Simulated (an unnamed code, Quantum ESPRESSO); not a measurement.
# Complex bands of MgSe, rock salt type, lattice constant set to 5.427 Å, part 3 of 3

Aim: how fast states decay in the gap of MgSe, rock salt type, lattice constant set to 5.427 Å.

Quantum ESPRESSO 7.5; plane-wave DFT, LDA, GBRV ultrasoft pseudopotentials; cross-check by the unnamed code with PAW datasets.

So far. Step 2 (Self-consistent run): The run needed 7 iterations to bring the estimated error under 1e-09 Ry.

The structure was built from a prototype and need not be the compound's stable phase.

**4. Complex bands with pwcond.x, with ewind = 2.0 and epsproj = 0.001**

Level of this step: complex band structure by pwcond; plane-wave DFT, LDA, GBRV ultrasoft pseudopotentials (Quantum ESPRESSO).

How much does a setting matter? One run is repeated with a change.

The input, cbs.w.in:

```
&inputcond
  outdir = './out'
  prefixl = 'scf'
  band_file = 'cbs.w'
  ikind = 0
  ewind = 2.0
  epsproj = 0.001
  nz1 = 7
  energy0 = 7.44
  denergy = -0.24
/
4
  0.00000000 0.00000000 1.00000000
  0.50000000 0.00000000 1.00000000
  0.50000000 0.50000000 1.00000000
  0.25000000 0.00000000 1.00000000
40
```

Launch:

```console
OMP_NUM_THREADS=1 mpirun -n 2 pwcond.x -in cbs.w.in > cbs.w.out
```

Numbers of over 12 decimals in the logs are rounded to 6 here.

What it wrote:

```text
[banner, memory and clock lines left out]
Program PWCOND v.7.5 starts
[citation notice left out]

[...]
./out/scf.save/

     IMPORTANT: XC functional enforced from input :
     Exchange-correlation= PZ
                           (   1   1   0   0   0   0   0)
     Any further DFT definition will be discarded
     Please, verify this is what you really want

     Reading collected, re-writing distributed wavefunctions

===== INPUT FILE containing the left lead =====

     GEOMETRY:

     lattice parameter (alat)  =       7.2518  a.u.
     the volume                =     539.3194 (a.u.)^3
     the cross section         =      52.5881 (a.u.)^2
     l of the unit cell        =       1.4142 (alat)
     number of atoms/cell      =            4
     number of atomic types    =            2

     crystal axes: (cart. coord. in units of alat)
               a(1) = (  1.0000  0.0000  0.0000 )
               a(2) = (  0.0000  1.0000  0.0000 )
               a(3) = (  0.0000  0.0000  1.4142 )

   Cartesian axes

     site n.     atom                  positions (alat units)
          1        Mg     tau(  1)=(  0.0000  0.0000  1.4142  )
          2        Se     tau(  2)=(  0.5000  0.5000  1.4142  )
          3        Mg     tau(  3)=(  0.5000  0.5000  0.7071  )
          4        Se     tau(  4)=(  0.0000  0.0000  0.7071  )

     nr1s                      =           30
     nr2s                      =           30
     nr3s                      =           45
     nr1sx                     =           30
     nr2sx                     =           30
     nr3sx                     =           45
     nr1                       =           36
     nr2                       =           36
     nr3                       =           48
     nr1x                      =           36
     nr2x                      =           36
     nr3x                      =           48

 _______________________________
  Radii of nonlocal spheres:

     type       ibeta     ang. mom.          radius (alat units)
       Mg         1         0                    0.2088
       Mg         2         0                    0.2088
       Mg         3         0                    0.2088
       Mg         4         1                    0.2088
       Mg         5         1                    0.2088
       Mg         6         2                    0.2088
       Mg         7         2                    0.2088
       Se         1         0                    0.2493
       Se         2         0                    0.2493
       Se         3         1                    0.2493
       Se         4         1                    0.2493
       Se         5         2                    0.2493
       Se         6         2                    0.2493
----- General information -----

----- Complex band structure calculation -----

     nrx                       =           30
     nry                       =           30
     nz1                       =            7

     energy0               =         7.4E+00
     denergy               =        -2.4E-01
     nenergy               =         40
     ecut2d                =         4.0E+01
     ewind                 =         2.0E+00
     epsproj               =         1.0E-03

     number of k_|| points=    4
                       cryst. coord.
        k(    1) = (   0.0000000   0.0000000), wk =   0.2500000
        k(    2) = (   0.5000000   0.0000000), wk =   0.2500000
        k(    3) = (   0.5000000   0.5000000), wk =   0.2500000
        k(    4) = (   0.2500000   0.0000000), wk =   0.2500000
----- Information about left lead -----

     nocros                   =           37
     noins                    =           37
     norb                     =          111
     norbf                    =          111
     nrz                      =           45

      iorb      type   ibeta   ang. mom.   m       position (alat)
        1        1       1        0        1   taunew(   1)=(  0.0000  0.0000  0.0000)
        2        1       2        0        1   taunew(   2)=(  0.0000  0.0000  0.0000)
[...]
111        2       6        2        5   taunew( 111)=(  0.5000  0.5000  1.4142)
 ngper, shell number =          177          27
 ngper, n2d =          177          42
---  E-Ef =    7.4400000  k =    0.0000000   0.0000000
---  ie =          1  ik =          1
 Nchannels of the left tip =            4
 Right moving states:
   k1(2pi/a)   k2(2pi/a)   E-Ef (eV)
   0.0757507  -0.0000000   7.4400000
   0.0757507  -0.0000000   7.4400000
  -0.2586925  -0.0000000   7.4400000
  -0.4928438  -0.0000000   7.4400000
 Left moving states:
   k1(2pi/a)   k2(2pi/a)   E-Ef (eV)
  -0.0757507   0.0000000   7.4400000
  -0.0757507   0.0000000   7.4400000
   0.2586925  -0.0000000   7.4400000
   0.4928438  -0.0000000   7.4400000

---  E-Ef =    7.2000000  k =    0.0000000   0.0000000
---  ie =          2  ik =          1
 Nchannels of the left tip =            3
 Right moving states:
   k1(2pi/a)   k2(2pi/a)   E-Ef (eV)
  -0.0871093  -0.0000000   7.2000000
  -0.2852475  -0.0000000   7.2000000
   0.4790871  -0.0000000   7.2000000
 Left moving states:
   k1(2pi/a)   k2(2pi/a)   E-Ef (eV)
   0.0871093  -0.0000000   7.2000000
   0.2852475  -0.0000000   7.2000000
  -0.4790871   0.0000000   7.2000000
[... further energies and points left out ...]
---  E-Ef =   -1.6800000  k =    0.2500000   0.0000000
---  ie =         39  ik =          4
 Nchannels of the left tip =            1
 Right moving states:
   k1(2pi/a)   k2(2pi/a)   E-Ef (eV)
   0.3693731   0.0000000  -1.6800000
 Left moving states:
   k1(2pi/a)   k2(2pi/a)   E-Ef (eV)
  -0.3693731   0.0000000  -1.6800000

---  E-Ef =   -1.9200000  k =    0.2500000   0.0000000
---  ie =         40  ik =          4
 Nchannels of the left tip =            1
 Right moving states:
   k1(2pi/a)   k2(2pi/a)   E-Ef (eV)
   0.3275512   0.0000000  -1.9200000
 Left moving states:
   k1(2pi/a)   k2(2pi/a)   E-Ef (eV)
  -0.3275512   0.0000000  -1.9200000

[...]
```

The changed values were drawn from a wide range, not chosen for quality; the comparison shows what they did here together.

Beside the run it was changed from:

```tsv
quantity	this run	unchanged run	difference
peak of the smallest κ at the zone centre (Å⁻¹)	0.154	0.153	0.0010
peak of the smallest κ at (1/2, 0) (Å⁻¹)	0.274	0.275	-0.0010
peak of the smallest κ at (1/2, 1/2) (Å⁻¹)	0.26	0.26	0
```

The physical values in this table move by up to 0.65 %.

**5. The same in the unnamed code**

A second code with its own PAW datasets, on the same atoms.

Level of this step: plane-wave DFT, LDA, unnamed-code PAW (unnamed code).

The input, input.yaml:

```yaml
crystal:
  lattice:
    - [3.8374685015, 0.0, 0.0]
    - [0.0, 3.8374685015, 0.0]
    - [0.0, 0.0, 5.427]
  atoms:
    - { symbol: Mg, position: [0.0, 0.0, 0.0] }
    - { symbol: Se, position: [0.5, 0.5, 0.0] }
    - { symbol: Mg, position: [0.5, 0.5, 0.5] }
    - { symbol: Se, position: [0.0, 0.0, 0.5] }
kpoints:
  mp_grid: { grid: [6, 6, 6] }
hamiltonian:
  xc: lda
scf:
  occupations: { method: fixed }
  convergence: { dr2_threshold: 1.0e-09 }
output:
  transmission:
    leads: [[0, 0]]
    kpoints: [[0, 0], [0.5, 0], [0.5, 0.5], [0.25, 0]]
    e_range: [-1.92, 7.44]
    de: 0.24
```

Launch:

```console
dft run input.yaml --threads 2 --pin off --max-ram 4096MiB --backend cpu --events-out ev --progress --plain --runs-dir out
```

What it wrote:

```text
Engine: dft, x86_64-unknown-linux-gnu
Pseudopotentials: kind: paw
Pseudopotential: Mg, paw, valence charge 10, recommended cutoff 420 eV (normal), Mg.paw
Pseudopotential: Se, paw, valence charge 16, recommended cutoff 420 eV (normal), Se.paw
Functional definition: SPW92
  exchange = slater_x
  correlation = pw_c
Crystal: 4 atoms, lattice volume = 79.919 Å³
Basis set: ecut = 420 eV, 1539 PW (Γ)
Bands: 32, of which v1, the nominal top of the filled ones, is band 26 counted from 1 (25 counted from 0)
Symmetry: 32 space group operations
Space group: Fm-3m (ITA 225), of the structure as read, at distance tolerance 4.3e-5 Å
k-points: 40 of 216
Non-local potential: Mg, projectors of the file, l = 0: 3, l = 1: 2, l = 2: 1
Non-local potential: Se, projectors of the file, l = 0: 2, l = 1: 2, l = 2: 3, l = 3: 1
PAW form: soft (Blöchl's): semilocal exchange-correlation on the pseudo side does not see the compensation charge
PAW frozen core: Mg, regenerated for the run's functional, and the local potential with it (the file was generated under x = pbe(κ = 0.804, μ = 0.219515), c = pbe(β = 0.066725))
PAW frozen core: Se, regenerated for the run's functional, and the local potential with it (the file was generated under x = pbe(κ = 0.804, μ = 0.219515), c = pbe(β = 0.066725))
PAW one-centre angular grid: Mg, 110 points (default); XC on 64 Gauss nodes
PAW one-centre angular grid: Se, 590 points (default); XC on 64 Gauss nodes
Initial density: superposition of atomic densities (neutral atoms: chi_scale 0, normalization atom), corrected by the library's trained network
Initial wavefunctions: pseudopotential atomic-orbital guess
Functional: x = slater, c = lda
SCF iter   1: F=—  HF=-14574.895688 eV  |F-HF|=—  |Δ(HF+E_count)|=         —  Δρ=6.01e-3  dr2=1.07e-2  ethr=1.77e-3  ⟨swp⟩=4.8  Hψ=4477  notcnv=0  defer=155
preconditioner: auto → Resta (q_TF=auto, 2.540 Å⁻¹)  ε∞=3.5  [insulator: Δε(μ)=1.681 eV  Ē_g=10.493 eV  n_scr=20 (ndim 8)  ℏωp=16.6 eV  f_vac=0.000  ε∞_Penn≈3.5]
SCF iter   2: F=—  HF=-14574.886496 eV  |F-HF|=—  |Δ(HF+E_count)|=   9.19e-3  Δρ=2.76e-3  dr2=3.02e-3  ethr=2.06e-5  ⟨swp⟩=2.0  Hψ=2719  notcnv=0  defer=160
SCF iter   3: F=—  HF=-14574.885564 eV  |F-HF|=—  |Δ(HF+E_count)|=   9.32e-4  Δρ=7.24e-4  dr2=3.17e-4  ethr=5.81e-6  ⟨swp⟩=2.0  Hψ=2308  notcnv=0  defer=154
SCF iter   4: F=—  HF=-14574.885504 eV  |F-HF|=—  |Δ(HF+E_count)|=   6.08e-5  Δρ=6.93e-5  dr2=4.56e-6  ethr=6.10e-7  ⟨swp⟩=2.8  Hψ=2118  notcnv=0  defer=123
SCF iter   5: F=—  HF=-14574.885500 eV  |F-HF|=—  |Δ(HF+E_count)|=   3.72e-6  Δρ=3.11e-5  dr2=5.66e-7  ethr=8.78e-9  ⟨swp⟩=2.0  Hψ=2168  notcnv=0  defer=72
SCF iter   6: F=—  HF=-14574.885500 eV  |F-HF|=—  |Δ(HF+E_count)|=   7.58e-8  Δρ=1.02e-5  dr2=9.01e-8  ethr=1.09e-9  ⟨swp⟩=2.0  Hψ=2075  notcnv=0  defer=72
SCF iter   7: F=—  HF=-14574.885500 eV  |F-HF|=—  |Δ(HF+E_count)|=   3.39e-8  Δρ=2.26e-6  dr2=6.21e-9  ethr=1.73e-10  ⟨swp⟩=3.0  Hψ=2189  notcnv=0  defer=72
SCF iter   8: F=-14574.885500 eV  HF=-14574.885500 eV  |F-HF|=1.27e-11  |Δ(HF+E_count)|=   2.55e-9  Δρ=2.76e-7  dr2=6.63e-11  ethr=1.92e-12  ⟨swp⟩=8.0  Hψ=5129  notcnv=0
SCF 1 converged in 8 iterations: F = -14574.885500 eV  dr2 = 6.63e-11
  greatest PAW one-centre occupation: 1.000 electrons in one spin orbital (limit 2), on the Mg atom at site 2 (counted from 0), in its partial waves of l = 0
transmission: 9 of 36 steps passed
transmission: 18 of 36 steps passed
transmission: 27 of 36 steps passed
transmission: 36 of 36 steps passed
SCF converged after 8 iterations
Free energy (F): -14574.885500 eV
Harris-Foulkes:  -14574.885500 eV  (|F-HF|=1.27e-11)
Internal energy: -14574.885500 eV  (E = F + TS)
E sigma→0 (E₀):  -14574.885500 eV
Fermi energy:    7.679790 eV
--- Per-component energies (eV) ---
  E_band       = -1406.859501
  E_kinetic    = 396.369158
  E_local      = -7625.874032  (includes V_loc(G=0)·N_el)
  E_nonlocal   = -988.241226
  E_hartree    = 3358.271242
  E_xc         = -268.339547
  E_vxc        = -276.504665  (∫ρ·V_xc dr)
  E_paw        = -4195.748100  (= ΣΔE_a)
  E_vpaw       = 370.850395  (= ΣTr[D̂ρ^β])
  E_aug_tail   = -0.001226  (compensation charges beyond the density's cutoff)
  E_ewald      = -5256.057452
  E_core_change = 4.735683  (= ΣΔE_core)
  E_smearing   = -0.000000  (= −TS)
  E_closure    = 0.000000  (closes the sum)
  Σ components = -14574.885500   (vs F -14574.885500, Δ=0.00e0)
--- Band table (eV; the first three rows and the last of 40) ---
  k-point 0: bands = [... 22 lower, 5.8576, 7.6793, 7.6798, 7.6798, 9.3625, 10.1449, 11.5488, 15.0569, ... 2 higher]
  k-point 1: bands = [... 22 lower, 5.9484, 7.0028, 7.5068, 7.5068, 9.6526, 10.9226, 11.6805, 14.5193, ... 2 higher]
  k-point 2: bands = [... 22 lower, 6.2114, 6.2114, 7.0906, 7.0906, 10.4772, 12.0728, 12.0801, 13.5704, ... 2 higher]
  k-point 39: bands = [... 22 lower, 4.2915, 4.2915, 5.0570, 5.0570, 12.1599, 12.1599, 14.5803, 14.5803, ... 2 higher]
--- Transmission ---
  basis      : 137 plane waves across, 9 finite elements along
  points     : 4, as listed
  energies   : 40 from -1.920000 to 7.440000 eV about the Fermi level, 0.240000 eV apart; the leads are filled to 0.841349 eV, and channels, transmission and decay are at 0.960000 eV
  crystal 0  : Mg2Se2, at the sites [0, 0], period 5.4270 Å: whole cells are its period
    offset         : up to 0.0000 Å between an atom of the period and one for which it stands
    channels       : 0.000000e0 a spin
    conductance    : none, the energies end too early or step too widely for 300 K: set another output.transmission.e_range or a lower de, or, where they end at an eighth of basis.ecutwfc, a higher one
    slowest decay  : 0.1505 /Å at (0.0000, 0.0000)
```

The job ended after 21 s (2 threads; peak memory 0.5 GiB; 28 s of CPU time).

Numbers from this step:

- free energy: -14574.8855 eV
- gap by band count: 1.683 eV
- symmetry operations: 32
- slowest decay at the grid energy nearest mid-gap: 0.1505 Å⁻¹
- peak of the smallest κ at the zone centre: 0.1533 Å⁻¹
- peak of the smallest κ at (1/2, 0): 0.2756 Å⁻¹
- peak of the smallest κ at (1/2, 1/2): 0.2610 Å⁻¹
- peak of the smallest κ at (1/4, 0): 0.2961 Å⁻¹
- valence top, on the run's zero: 7.680 eV

K across = (0, 0) in the cell's reciprocal vectors; values within 0.0025 1/Å of each other count once, columns are sorted by size at each energy, a dash where no further value was kept. Table of Im kz of the slowest decaying states by energy, zero at the highest filled level of the SCF mesh:

```tsv
energy (eV)	decay 1 (Å⁻¹)	decay 2 (Å⁻¹)	decay 3 (Å⁻¹)
-1.92	0.199	0.635	1.26
-1.68	0.615	1.23	-
-1.44	0.595	1.21	-
-1.20	0.574	1.18	-
-0.96	0.552	1.15	-
-0.72	0.528	1.12	-
-0.48	0.503	1.09	-
-0.24	0.476	1.06	-
0.00	0.0047	0.447	1.03
0.24	0.0936	0.212	0.416
0.72	0.141	0.339	0.343
0.96	0.150	0.298	0.377
1.20	0.153	0.245	0.406
1.44	0.150	0.174	0.429
1.68	0.0179	0.141	0.447
1.92	0.125	0.461	0.735
2.16	0.0991	0.472	0.689
2.40	0.0480	0.479	0.640
2.64	0.485	0.585	1.45
2.88	0.487	0.526	1.43
3.12	0.458	0.488	1.41
3.36	0.378	0.487	1.38
3.60	0.275	0.485	1.36
3.84	0.0903	0.480	1.33
4.08	0.474	1.31	1.37
4.32	0.466	1.28	1.34
4.56	0.0393	0.456	1.26
4.80	0.0826	0.444	1.23
5.28	0.113	0.415	1.17
5.52	0.118	0.398	1.14
5.76	0.116	0.377	1.11
6.00	0.109	0.354	1.08
6.24	0.0961	0.327	1.05
6.48	0.0732	0.295	1.02
6.72	0.0197	0.257	0.985
6.96	0.208	0.949	0.994
7.20	0.137	0.913	0.958
7.44	0.0584	0.874	0.922
```

K across = (0, 0) in the cell's reciprocal vectors. Table of Re kz of states that move upwards by energy, zero at the highest filled level of the SCF mesh:

```tsv
energy (eV)	channel 1 (Å⁻¹)	channel 2 (Å⁻¹)	channel 3 (Å⁻¹)	channel 4 (Å⁻¹)
-1.92	-0.409	-	-	-
-1.20	-0.284	0.520	0.520	-
-0.48	-0.341	-0.341	-0.156	-
0.00	-	-	-	-
0.72	-	-	-	-
1.44	-	-	-	-
2.16	0.249	-	-	-
2.88	0.133	0.401	-	-
3.36	0.211	0.482	-	-
4.08	-0.560	0.244	0.321	-
4.80	0.516	-	-	-
5.52	-0.465	-	-	-
6.00	-0.364	-	-	-
6.72	-0.218	-	-	-
7.44	-0.569	-0.299	0.0836	0.0836
```

K across = (1/2, 0) in the cell's reciprocal vectors; values within 0.0025 1/Å of each other count once, columns are sorted by size at each energy, a dash where no further value was kept. Im kz of the slowest decaying states against energy, zero at the highest filled level of the SCF mesh:

```tsv
energy (eV)	decay 1 (Å⁻¹)	decay 2 (Å⁻¹)	decay 3 (Å⁻¹)
-1.92	0.968	1.20	-
-1.68	0.910	1.17	-
-1.44	0.842	1.15	-
-1.20	0.757	1.12	-
-0.96	0.638	1.10	-
-0.72	0.387	1.07	-
-0.48	0.0917	0.431	1.05
-0.24	0.155	0.594	1.02
0.00	0.194	0.661	0.992
0.24	0.221	0.699	0.965
0.72	0.256	0.734	0.909
0.96	0.266	0.740	0.880
1.20	0.273	0.741	0.850
1.44	0.276	0.739	0.820
1.68	0.275	0.733	0.789
1.92	0.272	0.725	0.757
2.16	0.265	0.714	0.724
2.40	0.254	0.690	0.702
2.64	0.239	0.655	0.687
2.88	0.218	0.618	0.670
3.12	0.191	0.579	0.652
3.36	0.154	0.537	0.631
3.60	0.0925	0.492	0.608
3.84	0.442	0.584	-
4.08	0.385	0.556	-
4.32	0.316	0.526	-
4.56	0.215	0.493	-
4.80	0.0761	0.456	-
5.28	0.108	0.364	-
5.52	0.0577	0.305	1.50
5.76	0.226	1.47	-
6.00	0.0816	1.45	-
6.24	0.115	1.42	-
6.48	0.152	1.40	-
6.72	0.171	1.37	-
6.96	0.0441	0.178	1.35
7.20	0.0494	0.114	0.179
7.44	0.0326	0.162	0.173
```

K across = (1/2, 1/2) in the cell's reciprocal vectors; values within 0.0025 1/Å of each other count once, columns are sorted by size at each energy, a dash where no further value was kept. The Im kz of the slowest decaying states by energy, zero at the highest filled level of the SCF mesh:

```tsv
energy (eV)	decay 1 (Å⁻¹)	decay 2 (Å⁻¹)	decay 3 (Å⁻¹)
-1.92	-	-	-
-1.68	0.126	-	-
-1.44	0.190	0.198	-
-1.20	0.224	0.243	-
-0.96	0.244	0.274	-
-0.72	0.256	0.297	-
-0.48	0.261	0.315	-
-0.24	0.261	0.327	-
0.00	0.256	0.336	-
0.24	0.248	0.342	-
0.72	0.217	0.345	-
0.96	0.194	0.343	-
1.20	0.163	0.339	-
1.44	0.118	0.332	-
1.68	0.0125	0.323	-
1.92	0.312	-	-
2.16	0.299	-	-
2.40	0.282	-	-
2.64	0.263	-	-
2.88	0.240	-	-
3.12	0.213	-	-
3.36	0.178	-	-
3.60	0.131	-	-
3.84	0.0434	-	-
4.08	-	-	-
4.32	-	-	-
4.56	0.0435	-	-
4.80	0.0815	-	-
5.28	0.111	-	-
5.52	0.116	-	-
5.76	0.116	-	-
6.00	0.112	1.49	-
6.24	0.102	1.46	-
6.48	0.0863	1.43	-
6.72	0.0594	1.40	1.49
6.96	1.36	1.47	-
7.20	1.33	1.45	-
7.44	1.30	1.43	-
```

K across = (1/4, 0) in the cell's reciprocal vectors; values within 0.0025 1/Å of each other count once, columns are sorted by size at each energy, a dash where no further value was kept. Table of Im kz of the slowest decaying states by energy, zero at the highest filled level of the SCF mesh:

```tsv
energy (eV)	decay 1 (Å⁻¹)	decay 2 (Å⁻¹)	decay 3 (Å⁻¹)
-1.92	0.114	0.453	0.943
-1.68	0.137	0.315	0.915
-1.20	0.132	0.858	1.42
-0.96	0.0982	0.829	1.39
-0.72	0.800	1.36	1.41
-0.24	0.0867	0.739	1.31
0.00	0.161	0.164	0.708
0.24	0.207	0.304	0.676
0.72	0.259	0.448	0.610
0.96	0.275	0.496	0.574
1.20	0.286	0.536	1.11
1.68	0.296	0.456	0.603
1.92	0.296	0.410	0.634
2.16	0.293	0.359	0.666
2.64	0.222	0.276	0.779
2.88	0.0985	0.262	0.765
3.36	0.217	0.732	0.977
3.60	0.182	0.713	0.941
3.84	0.126	0.693	0.902
4.32	0.647	0.819	0.874
4.56	0.0639	0.101	0.622
4.80	0.0980	0.143	0.595
5.28	0.101	0.171	0.533
5.52	0.0765	0.171	0.497
5.76	0.165	0.458	0.461
6.24	0.129	0.364	0.574
6.48	0.0920	0.176	0.304
6.72	0.198	0.225	0.467
7.20	0.167	0.292	-
7.44	0.115	0.178	-
```

**6. Worked from the printed numbers**

T falls as exp(−2κd). With κ = 0.145 1/Å, 10 Å of barrier pass exp(−2 × 0.145 × 10) = 0.055 of that channel, interfaces aside.

**7. Results**

* gap on the SCF mesh: 1.67 eV
* smallest κ at mid-gap among the four k points, at the zone centre: 0.145 Å⁻¹
* peak of the smallest κ in the stop band at the zone centre: 0.153 Å⁻¹
* peak of the smallest κ in the stop band at (1/2, 0): 0.275 Å⁻¹
* peak of the smallest κ in the stop band at (1/2, 1/2): 0.260 Å⁻¹
* peak of the smallest κ in the stop band at (1/4, 0): 0.295 Å⁻¹
* energy of the peak at the zone centre, over the highest filled level: 1.20 eV
* peak at the zone centre by the unnamed code: 0.153 Å⁻¹

With a gap of 1.67 eV on the mesh, the smallest κ at mid-gap among the four k points, at the zone centre is 0.145 Å⁻¹ (LDA, GBRV ultrasoft). For a barrier with the Fermi level at mid-gap the slowest state found, at the zone centre, loses a factor of ten in probability every 7.9 Å or so. Stop bands away from the zone centre are mostly wider than the gap, so their peaks can lie above the conduction bottom. At the zone centre pwcond's peak is 0.153 and the unnamed code's 0.153 1/Å, 0 % apart. The cell is the a/√2 one, turned by 45°, with two primitive cells, so X along [001] folds onto kz = 0. A semilocal gap is too small, often by a third to a half and by more in narrow-gap crystals, so real barriers decay faster. Spin-orbit coupling is left out; depending on the atoms that carry the levels of interest, it can split and shift them by tens to hundreds of meV.

[Logs are printed without paths, hosts, clocks, repeated set-up lines and the standing remarks that a program may print on its own settings, such as how far it seeks lower states.]

[Hosts, paths, dates, database ids (printed as entryN), source tags and the programs' standing remarks are cut or masked in the printed files.]

[Maps of the electrostatic potential energy from the unnamed code leave out the sawtooth potential of an applied field or a dipole correction, so their vacuum need not be flat; planar profiles and work functions include it.]
